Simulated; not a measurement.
## AgWAu in the AlB2 type: electron–phonon coupling and resistivity

The plan: relax AgWAu in the AlB2 type, check its phonons, and, if the lattice is stable, compute its Eliashberg function and ρ(T).

Method: DFT PBEsol, scalar-relativistic, plane waves, PAW; PAW set soft_1.

The structure was built from a prototype and need not be the compound's stable phase.

## Step 1: The starting structure

It takes space group P-6m2 (No. 187, hexagonal). Conventional cell: a = 3.799 Å, b = 3.799 Å, c = 3.989 Å, α = 90.00°, β = 90.00°, γ = 120.00°. Nearest to W lie 6 Au at 2.96 Å and 6 Ag at 2.96 Å. Nearest to Ag lie 3 Au at 2.19 Å and 6 W at 2.96 Å. Nearest to Au lie 3 Ag at 2.19 Å and 6 W at 2.96 Å. Farther neighbours are not listed.

## Step 2: Rough relaxation

The start is far from rest, so a relaxation with loose thresholds does the first part.

Contents of input.yaml:

```yaml
crystal:
  lattice:
    - [3.7991, 0.0, 0.0]
    - [-1.89955, 3.29012, 0.0]
    - [0.0, 0.0, 3.98905]
  atoms:
    - { symbol: W, position: [0.0, 0.0, 0.0] }
    - { symbol: Ag, position: [0.33333333, 0.66666667, 0.5] }
    - { symbol: Au, position: [0.66666667, 0.33333333, 0.5] }
kpoints:
  mp_grid: { grid: [6, 6, 6] }
hamiltonian:
  xc: pbesol
  pseudopotentials: { kind: paw, paw: { folder: soft_1 }, xc_functional: pbe }
scf:
  occupations: { method: gaussian, width: 0.1 }
output:
  forces: true
  stress: true
  eigenvalues: true
relax:
  adjacent_minimum: "off"
  f_tol: 0.05
  max_steps: 80
  cell: { stress_tol: 0.5 }
```

Started as:

```sh
> dft run input.yaml --threads 4 --pin off --max-ram 12288MiB --backend cpu --events-out ev --progress --plain --runs-dir out
```

Numbers of over 12 decimals in the logs are rounded to 6 here.

Log:

```text
The last accepted step is kept in <dir> (removed where the run ends without a failure and the disk answers)
Engine: dft, x86_64-unknown-linux-gnu
Pseudopotentials: kind: paw
Pseudopotential: W, paw, valence charge 14, recommended cutoff 420 eV (normal), soft_1/W.paw
Pseudopotential: Ag, paw, valence charge 19, recommended cutoff 420 eV (normal), soft_1/Ag.paw
Pseudopotential: Au, paw, valence charge 19, recommended cutoff 420 eV (normal), soft_1/Au.paw
Functional definition: PBEsol
  exchange = pbesol_x
  correlation = pbesol_c
Crystal: 3 atoms, lattice volume = 49.861 Å³
Basis set: ecut = 420 eV, 985 PW (Γ), exchange–correlation on 54×54×54 points (8 copies of the dense FFT grid, shifted against one another)
Bands: 32, of which v1, the nominal top of the filled ones, is band 26 counted from 1 (25 counted from 0)
Symmetry: 12 space group operations
Space group: P-6m2 (ITA 187), of the structure as read, at distance tolerance 3.7e-5 Å
k-points: 28 of 216 (time reversal used)
Non-local potential: W, projectors of the file, l = 0: 3, l = 1: 2, l = 2: 2, l = 3: 1
Non-local potential: Ag, projectors of the file, l = 0: 3, l = 1: 2, l = 2: 2, l = 3: 1
Non-local potential: Au, projectors of the file, l = 0: 3, l = 1: 2, l = 2: 2, l = 3: 1
PAW form: soft (Blöchl's): semilocal exchange-correlation on the pseudo side does not see the compensation charge
PAW frozen core: W, regenerated for the run's functional, and the local potential with it (the file was generated under x = pbe(κ = 0.804, μ = 0.219515), c = pbe(β = 0.066725))
PAW frozen core: Ag, regenerated for the run's functional, and the local potential with it (the file was generated under x = pbe(κ = 0.804, μ = 0.219515), c = pbe(β = 0.066725))
PAW frozen core: Au, regenerated for the run's functional, and the local potential with it (the file was generated under x = pbe(κ = 0.804, μ = 0.219515), c = pbe(β = 0.066725))
PAW one-centre angular grid: W, 590 points (default); XC on 64 Gauss nodes
PAW one-centre angular grid: Ag, 590 points (default); XC on 64 Gauss nodes
PAW one-centre angular grid: Au, 590 points (default); XC on 64 Gauss nodes
Initial density: superposition of atomic densities (chi_scale 0.1, normalization cell, long waves kept (reshape's long-wave potential 0.00 eV rms))
Initial wavefunctions: pseudopotential atomic-orbital guess
Functional: x = pbesol(κ = 0.804, μ = 0.123457), c = pbesol(β = 0.046)
SCF iter   1: F=—  HF=-30783.098937 eV  |F-HF|=—  |Δ(HF+E_count)|=         —  Δρ=1.45e-1  dr2=1.67e1  ethr=3.10e-3  ⟨swp⟩=5.0  Hψ=3044  notcnv=0
preconditioner: auto → Kerker (q_TF=auto, 2.747 Å⁻¹)  [metal: Δε(μ)=0.043 eV  Ē_g=8.223 eV  σ=0.100 eV  W_gap=0.24  n_scr=20 (ndim 8)  ℏωp=27.8 eV  f_vac=0.000  D(μ)=6.52/eV (n_scr^D=84)]
SCF iter   2: F=—  HF=-30781.205686 eV  |F-HF|=—  |Δ(HF+E_count)|=    1.89e0  Δρ=6.96e-2  dr2=4.03e0  ethr=3.10e-3  ⟨swp⟩=2.1  Hψ=1513  notcnv=0  defer=25
SCF iter   3: F=—  HF=-30780.500354 eV  |F-HF|=—  |Δ(HF+E_count)|=   7.05e-1  Δρ=1.82e-2  dr2=3.53e-1  ethr=3.10e-3  ⟨swp⟩=2.3  Hψ=1406  notcnv=0  defer=26
SCF iter   4: F=—  HF=-30780.437978 eV  |F-HF|=—  |Δ(HF+E_count)|=   6.24e-2  Δρ=5.84e-3  dr2=4.27e-2  ethr=6.80e-4  ⟨swp⟩=1.9  Hψ=1151  notcnv=0  defer=31
SCF iter   5: F=—  HF=-30780.429786 eV  |F-HF|=—  |Δ(HF+E_count)|=   8.19e-3  Δρ=2.27e-3  dr2=4.98e-3  ethr=8.22e-5  ⟨swp⟩=2.1  Hψ=1135  notcnv=0  defer=31
SCF iter   6: F=—  HF=-30780.428850 eV  |F-HF|=—  |Δ(HF+E_count)|=   9.36e-4  Δρ=5.91e-4  dr2=2.76e-4  ethr=9.57e-6  ⟨swp⟩=2.5  Hψ=1284  notcnv=0  defer=31
SCF iter   7: F=—  HF=-30780.428790 eV  |F-HF|=—  |Δ(HF+E_count)|=   6.00e-5  Δρ=1.92e-4  dr2=3.22e-5  ethr=5.31e-7  ⟨swp⟩=2.3  Hψ=1300  notcnv=0  defer=31
SCF iter   8: F=—  HF=-30780.428788 eV  |F-HF|=—  |Δ(HF+E_count)|=   2.21e-6  Δρ=4.52e-5  dr2=1.16e-6  ethr=6.20e-8  ⟨swp⟩=1.8  Hψ=954  notcnv=0  defer=31
SCF iter   9: F=-30780.428788 eV  HF=-30780.428788 eV  |F-HF|=2.44e-8  |Δ(HF+E_count)|=   1.83e-7  Δρ=9.39e-6  dr2=4.81e-8  ethr=1.92e-10  ⟨swp⟩=8.7  Hψ=3759  notcnv=0
SCF 1 converged in 9 iterations: F = -30780.428788 eV  dr2 = 4.81e-8
  greatest PAW one-centre occupation: 1.001 electrons in one spin orbital (limit 2), on the Ag atom at site 1 (counted from 0), in its partial waves of l = 0
relax step   1: F+E_penalty+E_count = -30780.42878766 eV  Δ(F+E_penalty+E_count) = +0.000e0 eV  max|allowed force component| = 8.192e-16 eV/Å  Δτ_max = 0.0000 Å  P = +50.170 GPa  Ω = 49.861 Å³  (9 SCF iters, dr2 threshold 1.00e-7 eV, accepted)
Crystal: 3 atoms, lattice volume = 54.009 Å³
Basis set: ecut = 420 eV, 1057 PW (Γ), exchange–correlation on 54×54×54 points (8 copies of the dense FFT grid, shifted against one another)
Initial density: handed on by an earlier stage of this run
Initial wavefunctions: those handed on with the density
iter 1 solved again at ethr=1.64e-4 eV; its pass at ethr=3.10e-3 eV (dr2=8.51e-2 eV) is discarded
SCF iter   1: F=—  HF=-30782.426876 eV  |F-HF|=—  |Δ(HF+E_count)|=         —  Δρ=8.45e-3  dr2=8.55e-2  ethr=1.64e-4  ⟨swp⟩=1.0  Hψ=4580  notcnv=0
preconditioner: auto → Kerker (q_TF=auto, 2.711 Å⁻¹)  [metal: Δε(μ)=0.035 eV  Ē_g=7.846 eV  σ=0.100 eV  W_gap=0.19  n_scr=20 (ndim 8)  ℏωp=26.7 eV  f_vac=0.000  D(μ)=3.64/eV (n_scr^D=28)]
SCF iter   2: F=—  HF=-30782.417725 eV  |F-HF|=—  |Δ(HF+E_count)|=   9.15e-3  Δρ=4.97e-3  dr2=3.17e-2  ethr=1.64e-4  ⟨swp⟩=1.0  Hψ=896  notcnv=0
SCF iter   3: F=—  HF=-30782.411835 eV  |F-HF|=—  |Δ(HF+E_count)|=   5.89e-3  Δρ=7.35e-4  dr2=4.00e-4  ethr=6.09e-5  ⟨swp⟩=1.6  Hψ=938  notcnv=0
SCF iter   4: F=—  HF=-30782.411725 eV  |F-HF|=—  |Δ(HF+E_count)|=   1.10e-4  Δρ=2.59e-4  dr2=6.25e-5  ethr=7.69e-7  ⟨swp⟩=2.1  Hψ=1294  notcnv=0
SCF iter   5: F=—  HF=-30782.411699 eV  |F-HF|=—  |Δ(HF+E_count)|=   2.62e-5  Δρ=8.58e-5  dr2=4.52e-6  ethr=1.20e-7  ⟨swp⟩=2.0  Hψ=1186  notcnv=0
SCF iter   6: F=—  HF=-30782.411698 eV  |F-HF|=—  |Δ(HF+E_count)|=   8.82e-7  Δρ=2.76e-5  dr2=4.81e-7  ethr=8.69e-9  ⟨swp⟩=2.0  Hψ=1432  notcnv=0
SCF iter   7: F=-30782.411698 eV  HF=-30782.411698 eV  |F-HF|=3.47e-8  |Δ(HF+E_count)|=   1.13e-7  Δρ=8.65e-6  dr2=4.75e-8  ethr=5.77e-10  ⟨swp⟩=5.4  Hψ=3185  notcnv=0
SCF 2 converged in 7 iterations: F = -30782.411698 eV  dr2 = 4.75e-8
relax step   2: F+E_penalty+E_count = -30782.41169819 eV  Δ(F+E_penalty+E_count) = -1.983e0 eV  max|allowed force component| = 1.465e-16 eV/Å  Δτ_max = 0.0000 Å  P = +17.240 GPa  Ω = 54.009 Å³  energy of the carried Pulay correction = -2.563e-3 eV  (7 SCF iters, dr2 threshold 3.00e-7 eV, accepted)
Crystal: 3 atoms, lattice volume = 54.341 Å³
[...]
[... from here on, the SCF cycles and remarks between the steps are left out ...]
relax step   4: F+E_penalty+E_count = -30784.38618206 eV  Δ(F+E_penalty+E_count) = -8.543e-1 eV  max|allowed force component| = 1.769e-16 eV/Å  Δτ_max = 0.0000 Å  P = +1.537 GPa  Ω = 53.604 Å³  energy of the carried Pulay correction = -2.807e-3 eV  (6 SCF iters, dr2 threshold 3.00e-7 eV, accepted)
relax step   5: F+E_penalty+E_count = -30785.15768692 eV  Δ(F+E_penalty+E_count) = -7.715e-1 eV  max|allowed force component| = 3.319e-16 eV/Å  Δτ_max = 0.0000 Å  P = -0.548 GPa  Ω = 52.248 Å³  energy of the carried Pulay correction = -2.244e-3 eV  (7 SCF iters, dr2 threshold 3.00e-7 eV, accepted)
relax step   6: F+E_penalty+E_count = -30785.86604291 eV  Δ(F+E_penalty+E_count) = -7.084e-1 eV  max|allowed force component| = 2.436e-16 eV/Å  Δτ_max = 0.0000 Å  P = -0.437 GPa  Ω = 50.532 Å³  energy of the carried Pulay correction = -1.444e-3 eV  (7 SCF iters, dr2 threshold 3.00e-7 eV, accepted)
relax step   7: F+E_penalty+E_count = -30786.41894134 eV  Δ(F+E_penalty+E_count) = -5.529e-1 eV  max|allowed force component| = 1.912e-16 eV/Å  Δτ_max = 0.0000 Å  P = +2.182 GPa  Ω = 48.686 Å³  energy of the carried Pulay correction = -5.160e-4 eV  (7 SCF iters, dr2 threshold 3.00e-7 eV, accepted)
relax step   8: F+E_penalty+E_count = -30786.78979467 eV  Δ(F+E_penalty+E_count) = -3.709e-1 eV  max|allowed force component| = 1.388e-16 eV/Å  Δτ_max = 0.0000 Å  P = +5.337 GPa  Ω = 47.127 Å³  energy of the carried Pulay correction = +2.586e-4 eV  (6 SCF iters, dr2 threshold 3.00e-7 eV, accepted)
relax step   9: F+E_penalty+E_count = -30786.85815730 eV  Δ(F+E_penalty+E_count) = -6.836e-2 eV  max|allowed force component| = 5.397e-17 eV/Å  Δτ_max = 0.0000 Å  P = +8.062 GPa  Ω = 46.475 Å³  energy of the carried Pulay correction = +4.379e-4 eV  (7 SCF iters, dr2 threshold 3.00e-7 eV, accepted)
relax step  10: F+E_penalty+E_count = -30786.88762061 eV  Δ(F+E_penalty+E_count) = -2.946e-2 eV  max|allowed force component| = 1.436e-17 eV/Å  Δτ_max = 0.0000 Å  P = -9.077 GPa  Ω = 49.716 Å³  energy of the carried Pulay correction = -1.508e-3 eV  (7 SCF iters, dr2 threshold 3.00e-7 eV, accepted)
relax step  11: F+E_penalty+E_count = -30786.94779377 eV  Δ(F+E_penalty+E_count) = -6.017e-2 eV  max|allowed force component| = 2.776e-17 eV/Å  Δτ_max = 0.0000 Å  P = +0.578 GPa  Ω = 47.685 Å³  energy of the carried Pulay correction = -2.737e-4 eV  (7 SCF iters, dr2 threshold 3.00e-7 eV, accepted)
relax step  12: F+E_penalty+E_count = -30786.94928829 eV  Δ(F+E_penalty+E_count) = -1.495e-3 eV  max|allowed force component| = 7.421e-18 eV/Å  Δτ_max = 0.0000 Å  P = +0.017 GPa  Ω = 47.794 Å³  energy of the carried Pulay correction = -3.286e-4 eV  (4 SCF iters, dr2 threshold 3.00e-7 eV, accepted)
relax step  13: F+E_penalty+E_count = -30787.03176962 eV  Δ(F+E_penalty+E_count) = -8.248e-2 eV  max|allowed force component| = 2.776e-17 eV/Å  Δτ_max = 0.0000 Å  P = +2.838 GPa  Ω = 47.794 Å³  stress off target by 4.28e0 GPa  SCF on the basis re-selected at this cell (its energy is not comparable with the rows above)  (7 SCF iters)
relax step  14: F+E_penalty+E_count = -30787.04236922 eV  Δ(F+E_penalty+E_count) = -1.060e-2 eV  max|allowed force component| = 4.318e-17 eV/Å  Δτ_max = 0.0000 Å  P = +0.600 GPa  Ω = 48.331 Å³  energy of the carried Pulay correction = -2.577e-4 eV  (6 SCF iters, dr2 threshold 3.00e-7 eV, accepted)
relax step  15: F+E_penalty+E_count = -30787.04264812 eV  Δ(F+E_penalty+E_count) = -2.789e-4 eV  max|allowed force component| = 1.156e-16 eV/Å  Δτ_max = 0.0000 Å  P = +0.026 GPa  Ω = 48.469 Å³  energy of the carried Pulay correction = -3.243e-4 eV  (5 SCF iters, dr2 threshold 3.00e-7 eV, accepted)
iter 1 solved again at ethr=9.31e-9 eV; its pass at ethr=3.10e-3 eV (dr2=4.84e-6 eV) is discarded
SCF iter   1: F=—  HF=-30787.042970 eV  |F-HF|=—  |Δ(HF+E_count)|=         —  Δρ=8.11e-5  dr2=2.00e-7  ethr=9.31e-9  ⟨swp⟩=3.0  Hψ=5454  notcnv=0
preconditioner: auto → Kerker (q_TF=auto, 2.760 Å⁻¹)  [metal: Δε(μ)=0.089 eV  Ē_g=8.602 eV  σ=0.100 eV  W_gap=0.43  n_scr=14 (ndim 8)  ℏωp=28.2 eV  f_vac=0.000  D(μ)=2.61/eV (n_scr^D=26)]
SCF iter   2: F=—  HF=-30787.042963 eV  |F-HF|=—  |Δ(HF+E_count)|=   6.96e-6  Δρ=4.14e-5  dr2=6.52e-8  ethr=3.84e-10  ⟨swp⟩=2.4  Hψ=1634  notcnv=0
SCF iter   3: F=—  HF=-30787.042964 eV  |F-HF|=—  |Δ(HF+E_count)|=   3.03e-7  Δρ=6.09e-6  dr2=6.47e-9  ethr=1.25e-10  ⟨swp⟩=2.0  Hψ=1600  notcnv=0
SCF iter   4: F=-30787.042964 eV  HF=-30787.042964 eV  |F-HF|=4.07e-10  |Δ(HF+E_count)|=   3.22e-9  Δρ=1.43e-6  dr2=9.13e-10  ethr=5.77e-12  ⟨swp⟩=4.5  Hψ=3041  notcnv=0
SCF 16 converged in 4 iterations: F = -30787.042964 eV  dr2 = 9.13e-10
relax step  16: F+E_penalty+E_count = -30787.04296363 eV  Δ(F+E_penalty+E_count) = -3.155e-4 eV  max|allowed force component| = 1.033e-16 eV/Å  Δτ_max = 0.0000 Å  P = +0.024 GPa  Ω = 48.469 Å³  stress off target by 3.33e-2 GPa  SCF on the basis re-selected at this cell (its energy is not comparable with the rows above)  (4 SCF iters)
basis re-selected at this cell: Δ(F+E_penalty+E_count) = -3.155e-4 eV, ΔP = -0.002 GPa vs the last step (what re-selecting the basis moved, of the pressure what is left beyond the Pulay correction that the steps carried, after the strain that the cell walked since its last selection, with what the two solves' SCF thresholds leave and, on support functions, any second-order correction that the steps lacked; it is no m [...]
SCF converged after 4 iterations
Free energy (F): -30787.042964 eV
Harris-Foulkes:  -30787.042964 eV  (|F-HF|=4.07e-10)
Internal energy: -30787.029930 eV  (E = F + TS)
E sigma→0 (E₀):  -30787.036447 eV
Entropy (-TS):   -0.013033 eV (-4.344 meV/atom)
Fermi energy:    21.222019 eV
--- Per-component energies (eV) ---
  E_band       = -500.284605
  E_kinetic    = 1464.722758
  E_local      = -4361.664673  (includes V_loc(G=0)·N_el)
  E_nonlocal   = 111.065878
  E_hartree    = 2017.990505
  E_xc         = -638.743338
  E_vxc        = -694.137847  (∫ρ·V_xc dr)
  E_paw        = -21925.702961  (= ΣΔE_a)
  E_vpaw       = -1056.253651  (= ΣTr[D̂ρ^β])
  E_aug_tail   = 0.002150  (compensation charges beyond the density's cutoff)
  E_ewald      = -7455.554374
  E_core_change = 0.854125  (= ΣΔE_core)
  E_smearing   = -0.013033  (= −TS)
  E_closure    = 0.000000  (closes the sum)
  Σ components = -30787.042964   (vs F -30787.042964, Δ=0.00e0)
--- Forces (eV/Å), atoms counted from 1 ---
  atom   1  W     -0.00000000    -0.00000000     0.00000000
  atom   2  Ag     0.00000000     0.00000000    -0.00000000
  atom   3  Au    -0.00000000    -0.00000000    -0.00000000
  max |Σ_I F_I| component: 2.31e-17 eV/Å
--- Stress (GPa, compression-positive) ---
        0.033345       0.000000       0.000000
        0.000000       0.033345      -0.000000
        0.000000      -0.000000       0.004346
  P = ⅓ Tr σ = 0.0237 GPa (0.237 kbar)
--- Band table (eV; the first three rows and the last of 28) ---
  k-point 0: bands = [... 22 lower, 17.6178, 17.6178, 18.4613, 18.4613, 23.7768, 23.7768, 24.5905, 26.1680, ... 2 higher]
  k-point 1: bands = [... 22 lower, 17.0364, 18.8434, 19.6973, 19.6973, 22.3086, 22.3086, 24.7817, 27.2482, ... 2 higher]
  k-point 2: bands = [... 22 lower, 17.5036, 20.8586, 20.8586, 21.4360, 21.4360, 21.7373, 25.4390, 26.8484, ... 2 higher]
  k-point 27: bands = [... 22 lower, 19.3170, 19.9278, 20.0716, 20.0859, 22.2961, 22.9344, 24.4406, 25.0689, ... 2 higher]
--- Relaxed structure (14 steps of the walk, 14 accepted, 2 SCFs on fresh bases) ---
  F+E_penalty+E_count = -30787.04296363 eV   max|allowed force component| = 1.033e-16 eV/Å   (the final SCF, on the basis selected at the relaxed cell)
  cell:  # Å, volume = 48.4686 Å³
    - [4.603524, 0, 0]
    - [-2.301762, 3.986769, -7.684600126924174e-18]
    - [0, -9.317066730817178e-18, 2.640884]
  atoms:
    - { symbol: W, position: [0, 0, 0] }
    - { symbol: Ag, position: [0.333333, 0.666667, 0.5] }
    - { symbol: Au, position: [0.666667, 0.333333, 0.5] }
```

The job ended after 12 s (4 threads of AMD EPYC 9R14 (Zen 4), shared host; peak memory 0.47 GiB).

Step by step:

| step | energy less that of the first step (eV) | largest force component (eV/Å) | pressure (GPa) | volume (Å³) |
| --- | --- | --- | --- | --- |
| 1 | 0.0000 | 0.0000 | 50.17 | 49.86 |
| 2 | -1.9829 | 0.0000 | 17.24 | 54.01 |
| 3 | -3.1031 | 0.0000 | 6.61 | 54.34 |
| 4 | -3.9574 | 0.0000 | 1.54 | 53.60 |
| 5 | -4.7289 | 0.0000 | -0.55 | 52.25 |
| 6 | -5.4373 | 0.0000 | -0.44 | 50.53 |
| 7 | -5.9902 | 0.0000 | 2.18 | 48.69 |
| 8 | -6.3610 | 0.0000 | 5.34 | 47.13 |
| 9 | -6.4294 | 0.0000 | 8.06 | 46.47 |
| 10 | -6.4588 | 0.0000 | -9.08 | 49.72 |
| 11 | -6.5190 | 0.0000 | 0.58 | 47.68 |
| 12 | -6.5205 | 0.0000 | 0.02 | 47.79 |
| 13* | -6.6030 | 0.0000 | 2.84 | 47.79 |
| 14 | -6.6136 | 0.0000 | 0.60 | 48.33 |
| 15 | -6.6139 | 0.0000 | 0.03 | 48.47 |
| 16* | -6.6142 | 0.0000 | 0.02 | 48.47 |

Relaxation steps marked * repeat the geometry before them on a plane-wave basis chosen anew for their cell, so energy and pressure can jump there.

Forces are held to the 12 operations that the run works with; a distortion that breaks them can't arise in this run.

| cell as run | before | after | change |
| --- | --- | --- | --- |
| a (Å) | 3.799 | 4.604 | +21.2 % |
| b (Å) | 3.799 | 4.604 | +21.2 % |
| c (Å) | 3.989 | 2.641 | -33.8 % |
| volume (Å³/atom) | 16.62 | 16.16 | -2.8 % |

The relaxed structure:

```xyz
3
Lattice="4.6035 0.0000 0.0000 -2.3018 3.9868 0.0000 0.0000 0.0000 2.6409" Properties=species:S:1:pos:R:3 pbc="T T T"
W     0.0000    0.0000    0.0000
Ag    0.0000    2.6578    1.3204
Au    2.3018    1.3289    1.3204
```

This step gave:

```yaml
pressure: 0.02368 GPa
volume_per_atom: 16.16 Å³/atom
metallic_on_mesh: yes
gap_on_the_k_mesh: 0 eV
```

The largest force is now zero by symmetry and the largest stress component 0.033 GPa.

## Step 3: Relaxation

Lattice constant and positions set the bands and the force constants, so the cell is relaxed first.

input.yaml, the sections that differ from step 2:

```yaml
crystal:
  lattice:
    - [4.6035243765, 0.0, 0.0]
    - [-2.3017621883, 3.986769057, 0.0]
    - [0.0, 0.0, 2.6408835261]
  atoms:
    - { symbol: W, position: [0.0, 0.0, 0.0] }
    - { symbol: Ag, position: [0.3333333333, 0.6666666667, 0.5] }
    - { symbol: Au, position: [0.6666666667, 0.3333333333, 0.5] }
kpoints:
  mp_grid: { grid: [9, 9, 12] }
relax:
  adjacent_minimum: "off"
  f_tol: 0.005
  max_steps: 80
  cell: { stress_tol: 0.05 }
# hamiltonian, scf, output: as in step 2
```

Log:

```text
[the first part of the log is left out]
  E_paw        = -21925.596234  (= ΣΔE_a)
  E_vpaw       = -1056.083489  (= ΣTr[D̂ρ^β])
  E_aug_tail   = 0.002153  (compensation charges beyond the density's cutoff)
  E_ewald      = -7453.931694
  E_core_change = 0.854125  (= ΣΔE_core)
  E_smearing   = -0.013464  (= −TS)
  E_closure    = -0.000000  (closes the sum)
  Σ components = -30787.008639   (vs F -30787.008639, Δ=0.00e0)
[...]
--- Stress (GPa, compression-positive) ---
       -0.000091      -0.000000       0.000000
        0.000000      -0.000091      -0.000000
        0.000000      -0.000000      -0.002191
  P = ⅓ Tr σ = -0.0008 GPa (-0.008 kbar)
--- Band table (eV; the first three rows and the last of 84) ---
[...]
--- Relaxed structure (5 steps of the walk, 5 accepted, 1 SCFs on fresh bases) ---
[...]
cell:  # Å, volume = 48.5169 Å³
    - [4.588833, 2.8775455934610513e-11, 0.0]
    - [-2.294416, 3.974046, 0.0]
    - [0.0, 0.0, 2.660467]
  atoms:
    - { symbol: W, position: [0, 0, 0.0] }
    - { symbol: Ag, position: [0.333333, 0.666667, 0.500000] }
    - { symbol: Au, position: [0.666667, 0.333333, 0.500000] }
```

The job ended after 10 s (4 threads; peak memory 0.56 GiB; 38 s of CPU time).

The steps of the relaxation:

| step | energy less that of the first step (eV) | largest force component (eV/Å) | pressure (GPa) | volume (Å³) |
| --- | --- | --- | --- | --- |
| 1 | 0.0000 | 0.0000 | 0.56 | 48.47 |
| 2 | -0.0017 | 0.0000 | -0.64 | 48.62 |
| 3 | -0.0045 | 0.0000 | 0.07 | 48.50 |
| 4 | -0.0045 | 0.0000 | -0.11 | 48.54 |
| 5 | -0.0045 | 0.0000 | 0.00 | 48.52 |
| 6 | -0.0045 | 0.0000 | 0.00 | 48.52 |

The log counts 1 steps on a newly chosen plane-wave basis, not all of them marked here; energy and pressure can jump at such steps.

| conventional cell, symmetrised | before | after | change |
| --- | --- | --- | --- |
| a (Å) | 4.604 | 4.589 | -0.3 % |
| b (Å) | 4.604 | 4.589 | -0.3 % |
| c (Å) | 2.641 | 2.660 | +0.7 % |
| volume (Å³/atom) | 16.16 | 16.17 | +0.1 % |

The relaxed structure:

```xyz
3
Lattice="4.5888 0.0000 0.0000 -2.2944 3.9740 0.0000 0.0000 0.0000 2.6605" Properties=species:S:1:pos:R:3 pbc="T T T"
W     0.0000    0.0000    0.0000
Ag    0.0000    2.6494    1.3302
Au    2.2944    1.3247    1.3302
```

Numbers from this step:

* pressure: -7.91e-4 GPa
* volume per atom: 16.17 Å³/atom

The largest force is now zero by symmetry and the largest stress component 0.0022 GPa.

[end of part 1 of 4]

[Logs are printed without paths, hosts, clocks, repeated set-up lines and the standing remarks that a program may print on its own settings, such as how far it seeks lower states.]

[Hosts, paths, dates, database ids (printed as entryN), source tags and the programs' standing remarks are cut or masked in the printed files.]
